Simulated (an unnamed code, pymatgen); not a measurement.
# What does Mg₄Cu₃Pb look like in a diffractometer?

```cif
data_sample
_cell_length_a 6.49999
_cell_length_b 6.49999
_cell_length_c 6.92082
_cell_angle_alpha 90.0000
_cell_angle_beta 90.0000
_cell_angle_gamma 90.0000
_space_group_name_H-M_alt 'I4/mmm'
_space_group_IT_number 139
loop_
_space_group_symop_operation_xyz
  'x,y,z'
  '-x,-y,-z'
  '-y,x,z'
  'y,-x,-z'
  '-x,-y,z'
  'x,y,-z'
  'y,-x,z'
  '-y,x,-z'
  'x,-y,-z'
  '-x,y,z'
  '-y,-x,-z'
  'y,x,z'
  '-x,y,-z'
  'x,-y,z'
  'y,x,-z'
  '-y,-x,z'
  'x+1/2,y+1/2,z+1/2'
  '-x+1/2,-y+1/2,-z+1/2'
  '-y+1/2,x+1/2,z+1/2'
  'y+1/2,-x+1/2,-z+1/2'
  '-x+1/2,-y+1/2,z+1/2'
  'x+1/2,y+1/2,-z+1/2'
  'y+1/2,-x+1/2,z+1/2'
  '-y+1/2,x+1/2,-z+1/2'
  'x+1/2,-y+1/2,-z+1/2'
  '-x+1/2,y+1/2,z+1/2'
  '-y+1/2,-x+1/2,-z+1/2'
  'y+1/2,x+1/2,z+1/2'
  '-x+1/2,y+1/2,-z+1/2'
  'x+1/2,-y+1/2,z+1/2'
  'y+1/2,x+1/2,-z+1/2'
  '-y+1/2,-x+1/2,z+1/2'
loop_
_atom_site_label
_atom_site_type_symbol
_atom_site_fract_x
_atom_site_fract_y
_atom_site_fract_z
_atom_site_occupancy
  Pb1 Pb 0.000000 0.000000 0.000000 1
  Cu1 Cu 0.000000 0.000000 0.500000 1
  Cu2 Cu 0.500000 0.000000 0.000000 1
  Mg1 Mg 0.250000 0.750000 0.250000 1
```

A made-up structure: cell and coordinates come from a PBE relaxation of a made-up starting structure.

Q: Which lines appear with Cu Kα (mean) X-rays, λ = 1.54184 Å between 10° and 70°, and how strong are they (lines of intensity 1 or more; no thermal factor)?

| 2θ (°) | d (Å) | I | hkl |
| --- | --- | --- | --- |
| 18.729 | 4.7380 | 38.1 | 101 |
| 19.312 | 4.5962 | 17.8 | 110 |
| 25.745 | 3.4604 | 24.6 | 002 |
| 27.443 | 3.2500 | 42.1 | 200 |
| 32.385 | 2.7645 | 10.5 | 112 |
| 33.434 | 2.6801 | 19.3 | 211 |
| 37.982 | 2.3690 | 100.0 | 202 |
| 39.201 | 2.2981 | 45.8 | 220 |
| 41.538 | 2.1741 | 5.5 | 103 |
| 43.782 | 2.0677 | 4.8 | 301 |
| 44.056 | 2.0555 | 4.7 | 310 |
| 47.494 | 1.9144 | 19.1 | 222 |
| 50.507 | 1.8070 | 6.5 | 213 |
| 51.728 | 1.7672 | 6.1 | 312 |
| 52.450 | 1.7446 | 5.8 | 321 |
| 52.919 | 1.7302 | 9.4 | 004 |
| 56.642 | 1.6250 | 15.2 | 400 |
| 56.861 | 1.6193 | 2.3 | 114 |
| 58.436 | 1.5793 | 2.2 | 303 |
| 60.204 | 1.5371 | 4.0 | 411 |
| 60.633 | 1.5273 | 9.0 | 204 |
| 63.218 | 1.4709 | 8.0 | 402 |
| 64.066 | 1.4534 | 7.6 | 420 |
| 65.737 | 1.4205 | 3.1 | 323 |
| 66.776 | 1.4009 | 1.5 | 332 |
| 67.798 | 1.3822 | 17.3 | 224 |
| 69.423 | 1.3538 | 1.4 | 105 |

The strongest lines are 202 at 37.98°, 220 at 39.20° and 200 at 27.44°. These are simulated lines (pymatgen; kinematic powder X-ray diffraction, neutral independent atoms without anomalous dispersion, Lorentz-polarisation factor of an unpolarised beam without monochromator).

Intensity goes as |F|² × multiplicity × Lorentz-polarisation factor, with F = Σ f exp(−B s²) × Σ exp 2πi(hx + ky + lz) over the elements, s = sin θ/λ (f in electrons):

| hkl | s (Å⁻¹) | Pb: f·T × phase sum | Cu: f·T × phase sum | Mg: f·T × phase sum | abs F | m | LP | I |
| --- | --- | --- | --- | --- | --- | --- | --- | --- |
| 202 | 0.211 | 68.66 × (2.00) | 23.14 × (6.00) | 8.58 × (8.00) | 344.8 | 8 | 16.2 | 100.0 |
| 200 | 0.154 | 73.34 × (2.00) | 25.24 × (6.00) | 9.45 × (-8.00) | 222.6 | 4 | 32.7 | 42.1 |
| 103 | 0.230 | 67.13 × (2.00) | 22.43 × (-2.00) | 8.32 × (0.00) | 89.4 | 8 | 13.3 | 5.5 |

For 202, |F| is 100 % of what all atoms in phase would give; for 103 it is 27 %.

Give the powder pattern for neutrons of λ = 1.5402 Å, 2θ from 0° to 55° (all lines; isotropic B of 0.78 Å² (Pb), 0.93 Å² (Cu) and 1.53 Å² (Mg)).

```csv
2θ (°),d (Å),I,hkl
18.708,4.7380,0.4,101
19.291,4.5962,0.2,110
25.717,3.4604,2.4,002
27.414,3.2500,4.3,200
32.350,2.7645,0.1,112
33.398,2.6801,0.3,211
37.940,2.3690,100.0,202
39.158,2.2981,46.9,220
41.491,2.1741,0.1,103
43.733,2.0677,0.1,301
44.006,2.0555,0.1,310
47.440,1.9144,3.3,222
50.449,1.8070,0.1,213
51.669,1.7672,0.1,312
52.390,1.7446,0.1,321
52.858,1.7302,12.9,004
```

The strongest lines are 202 at 37.94°, 220 at 39.16° and 004 at 52.86°. Calculated with pymatgen: kinematic powder neutron diffraction, constant wavelength, bound coherent scattering lengths of natural elements, Lorentz factor 1/(sin² θ cos θ), nuclear scattering alone.

Intensity goes as |F|² × multiplicity × Lorentz factor, with F = Σ b exp(−B s²) × Σ exp 2πi(hx + ky + lz) over the elements, s = sin θ/λ (b in fm):

| hkl | s (Å⁻¹) | Pb: b·T × phase sum | Cu: b·T × phase sum | Mg: b·T × phase sum | abs F | m | L | I |
| --- | --- | --- | --- | --- | --- | --- | --- | --- |
| 202 | 0.211 | 9.08 × (2.00) | 7.40 × (6.00) | 5.02 × (8.00) | 102.8 | 8 | 10.0 | 100.0 |
| 112 | 0.181 | 9.17 × (2.00) | 7.49 × (-2.00) | 5.11 × (0.00) | 3.4 | 8 | 13.4 | 0.1 |
| 101 | 0.106 | 9.32 × (2.00) | 7.64 × (-2.00) | 5.28 × (0.00) | 3.4 | 8 | 38.4 | 0.4 |

For 202, |F| is 100 % of what all atoms in phase would give; for 112 it is 3 %.

Scattering powers: Pb Z = 82, b = 9.405 fm, Cu Z = 29, b = 7.718 fm and Mg Z = 12, b = 5.375 fm.

Measured cost of the runs behind these results (Mg4Cu3Pb), all on 4 threads of Arm Neoverse V1, shared host:

| program | run | level | atoms | k-mesh | cutoff | wall time |
| --- | --- | --- | --- | --- | --- | --- |
| pymatgen | X-ray powder pattern | – | – | – | – | 1.5 s |
| pymatgen | neutron powder pattern | – | – | – | – | 1.4 s |
| unnamed code | cell relaxation | PBE, spin-polarised | 8 | 6×6×6 | 420 eV | 72 s |

[Logs are printed without paths, hosts, clocks, repeated set-up lines and the standing remarks that a program may print on its own settings, such as how far it seeks lower states.]

[A formula made up here can match a known compound.]
